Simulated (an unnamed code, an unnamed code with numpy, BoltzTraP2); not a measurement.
# Strain and the band edges of KMgBr3 (invented, perovskite type), part 2 of 2

Wanted: volume and shear deformation potentials of KMgBr3 (invented, perovskite type), with elastic constants from the same runs.

unnamed code; DFT PBE, scalar-relativistic, plane waves, PAW.

So far. Step 6 (Strained cell: along z, +0.5 %): At this level the gap is 2.64 eV on the k-mesh of the self-consistent run, which can miss the band edges. Step 7 (Strained cell: along z, -0.5 %): The run ends at a pressure of 0.13 GPa.

## 8. Strained cell: shear along [111], +0.5 %

A shear along [111] gives the trigonal potential and C44.

The cell differs from the one that the last finished run ended in (c 5.334 → 5.361 Å, α 90.0 → 89.4°, β 90.0 → 89.4°, γ 90.0 → 89.4°).

Contents of input.yaml:

```yaml
crystal:
  lattice:
    - [5.3605768829, 0.0268028844, 0.0268028844]
    - [0.0268028844, 5.3605768829, 0.0268028844]
    - [0.0268028844, 0.0268028844, 5.3605768829]
  atoms:
    - { symbol: K, position: [0.0, 0.0, 0.0] }
    - { symbol: Mg, position: [0.5, 0.5, 0.5] }
    - { symbol: Br, position: [0.5, 0.5, 0.0] }
    - { symbol: Br, position: [0.5, 0.0, 0.5] }
    - { symbol: Br, position: [0.0, 0.5, 0.5] }
kpoints:
  mp_grid: { grid: [4, 4, 4] }
hamiltonian:
  xc: pbe
scf:
  occupations: { method: gaussian, width: 0.01 }
  n_extra_bands: 9
output:
  forces: true
  stress: true
  eigenvalues: true
  eigenstates: { kpoints: [[0.0, 0.0, 0.0], [0.5, 0.5, 0.5]] }
  write_potential: true
  volumetric_format: npy
```

Started as:

```sh
$ dft run input.yaml --threads 4 --pin off --max-ram 9216MiB --backend cpu --events-out ev --progress --plain --runs-dir out
```

Numbers of over 12 decimals in the logs are rounded to 6 here.

What it wrote:

```text
[...]
Crystal: 5 atoms, lattice volume = 154.029 Å³
Basis set: ecut = 420 eV, 2981 PW (Γ), exchange–correlation on 72×72×72 points (8 copies of the dense FFT grid, shifted against one another)
Bands: 29, of which v1, the nominal top of the filled ones, is band 20 counted from 1 (19 counted from 0)
Symmetry: 12 space group operations
[...]
k-points: 13 of 64
[...]
k-point 0: bands = [... 16 lower, 1.6256, 1.8458, 1.9103, 1.9103, 5.0174, 6.6614, 8.5340, 8.5340, ... 5 higher]
  k-point 1: bands = [... 16 lower, 1.4261, 1.4840, 1.7554, 1.8258, 5.9747, 7.3415, 8.8385, 9.1600, ... 5 higher]
  k-point 2: bands = [... 16 lower, 1.1930, 1.3671, 1.7054, 1.7859, 7.2127, 8.6317, 8.6678, 9.8907, ... 5 higher]
  k-point 12: bands = [... 16 lower, 1.2874, 2.3496, 2.3589, 2.3589, 7.6972, 7.9737, 7.9737, 8.0670, ... 5 higher]
[key lines of the parts left out:]
SCF converged after 6 iterations
Free energy (F): -11818.914850 eV
Fermi energy:    3.688191 eV
P = ⅓ Tr σ = 0.0090 GPa (0.090 kbar)
```

Elapsed: 0.62 s, on 4 threads of AMD EPYC 9R45, shared host; peak memory 0.47 GiB; 1.9 s of CPU time.

From the run's Fermi level; bands 1 to 20 are filled. Levels at the listed points:

```csv
k1,k2,k3,band 18 (eV),band 19 (eV),band 20 (eV),band 21 (eV),band 22 (eV),band 23 (eV)
0,0,0,-1.842,-1.778,-1.778,1.329,2.973,4.846
0.5,0.5,0.5,-1.339,-1.329,-1.329,4.009,4.285,4.285
```

The run ends at a pressure of 0.01 GPa.

## 9. Strained cell: shear along [111], -0.5 %

The same strain reversed: the difference of the two runs gives the linear term.

The cell differs from the one that the last finished run ended in (α 89.4 → 90.6°, β 89.4 → 90.6°, γ 89.4 → 90.6°).

Changes to input.yaml since step 8:

```diff
@@ -2,5 +2,5 @@
   lattice:
-    - [5.3605768829, 0.0268028844, 0.0268028844]
-    - [0.0268028844, 5.3605768829, 0.0268028844]
-    - [0.0268028844, 0.0268028844, 5.3605768829]
+    - [5.3605768829, -0.0268028844, -0.0268028844]
+    - [-0.0268028844, 5.3605768829, -0.0268028844]
+    - [-0.0268028844, -0.0268028844, 5.3605768829]
   atoms:
```

What it wrote:

```text
[...]
Crystal: 5 atoms, lattice volume = 154.029 Å³
Basis set: ecut = 420 eV, 2963 PW (Γ), exchange–correlation on 72×72×72 points (8 copies of the dense FFT grid, shifted against one another)
Bands: 29, of which v1, the nominal top of the filled ones, is band 20 counted from 1 (19 counted from 0)
Symmetry: 12 space group operations
[...]
k-points: 13 of 64
[...]
k-point 0: bands = [... 16 lower, 1.6041, 1.8714, 1.8714, 1.9258, 5.0174, 6.6614, 8.5341, 8.5341, ... 5 higher]
  k-point 1: bands = [... 16 lower, 1.4289, 1.4828, 1.7565, 1.8250, 5.9747, 7.3415, 8.8386, 9.1601, ... 5 higher]
  k-point 2: bands = [... 16 lower, 1.1930, 1.3671, 1.7057, 1.7856, 7.2127, 8.6317, 8.6679, 9.8907, ... 5 higher]
  k-point 12: bands = [... 16 lower, 1.2873, 2.3533, 2.3533, 2.3608, 7.6967, 7.9439, 8.0355, 8.0355, ... 5 higher]
[key lines of the parts left out:]
SCF converged after 6 iterations
Free energy (F): -11818.914843 eV
Fermi energy:    3.689142 eV
P = ⅓ Tr σ = 0.0091 GPa (0.091 kbar)
```

Wall time 0.65 s (4 threads); peak memory 0.47 GiB; 1.9 s of CPU time.

From the run's Fermi level; bands 1 to 20 are filled. Levels at the listed points:

```csv
k1,k2,k3,band 18 (eV),band 19 (eV),band 20 (eV),band 21 (eV),band 22 (eV),band 23 (eV)
0,0,0,-1.818,-1.818,-1.763,1.328,2.972,4.845
0.5,0.5,0.5,-1.336,-1.336,-1.328,4.008,4.255,4.346
```

The run ends at a pressure of 0.01 GPa.

## 10. Deformation potentials

Levels of different cells share no zero. Differences between bands need none; single edges are taken against the potential at the nuclei and a deep semicore band.

This step: DFT PBE, scalar-relativistic, plane waves, PAW (unnamed code with numpy post-processing).

This step gave:

```yaml
bulk_modulus: 25.3 GPa
conduction_volume_potential: -1.161 eV, from the deepest semicore band
valence_volume_potential: 2.556 eV, from the deepest semicore band
c11: 45.1 GPa
c12: 15.4 GPa
c44: 13.3 GPa
effective_acoustic_potentials: 1.16 eV, electrons, as the scattering model takes them: the volume part, with a shear part where a uniaxial potential or b and d were obtained; below cubic symmetry the r.m.s. over the strain directions that were run, each counted once
volume_deformation_potential_of_the_gap: -3.717 eV, dE_gap/dlnV
pressure_coefficient_of_the_gap: 147.2 meV/GPa
```

Central differences at +-0.005; hydro per unit volume strain; trig: xy = yz = xz; mean over a degenerate set; potential at the nuclei: smooth potential under a Gaussian of 0.2 Å, mean over atoms; neither reference gives absolute potentials. Deformation, by row:

```csv
strain,band,point,kx (Å⁻¹),ky (Å⁻¹),kz (Å⁻¹),"dE/d(strain), from the electrostatic potential at the nuclei (eV)",the same from the deepest semicore band (eV),lowest branch less the mean (eV),highest branch less the mean (eV)
hydro,conduction,Γ,0,0,0,-3.834,-1.161,-,-
hydro,valence,R,-0.586,-0.586,-0.586,-0.117,2.556,0,0
zz,conduction,Γ,0,0,0,-3.838,-1.155,-,-
zz,valence,R,-0.586,-0.586,-0.586,-0.112,2.571,-0.73,1.46
trig,conduction,Γ,0,0,0,0.004,0.006,-,-
trig,valence,R,-0.586,-0.586,-0.586,0.005,0.007,-1.13,0.565
```

One per cent more volume, by uniform scaling, moves the gap of 2.66 eV by -37 meV.

## 11. Outcome

```json
{"bulk modulus": "25.3 GPa", "conduction volume potential": "-1.161 eV, from the deepest semicore band", "valence volume potential": "2.556 eV, from the deepest semicore band", "C11": "45.1 GPa", "C12": "15.4 GPa", "C44": "13.3 GPa", "effective acoustic potentials": "1.16 eV, electrons, as the scattering model takes them: the volume part, with a shear part where a uniaxial potential or b and d were obtained; below cubic symmetry the r.m.s. over the strain directions that were run, each counted once", "volume deformation potential of the gap": "-3.717 eV, dE_gap/dlnV", "pressure coefficient of the gap": "147.2 meV/GPa"}
```

In words: The gap changes by -3.72 eV per unit of uniform volume strain, and by 147 meV per GPa of hydrostatic pressure. Uniform shrinking of the cell opens the gap. Differences between bands need no reference. Shifts of a single edge depend on the reference, and neither one used here is absolute. Spin–orbit coupling is left out, which can shift and split bands of the heavier elements. The structure was built on a prototype and is not known to exist; its stability against other structures was not tested.

[Launcher and loader lines and one remark on files are left out of these logs.]

[Logs are printed without paths, hosts, clocks, repeated set-up lines and the standing remarks that a program may print on its own settings, such as how far it seeks lower states.]

[Hosts, paths, dates, database ids (printed as entryN), source tags and the programs' standing remarks are cut or masked in the printed files.]
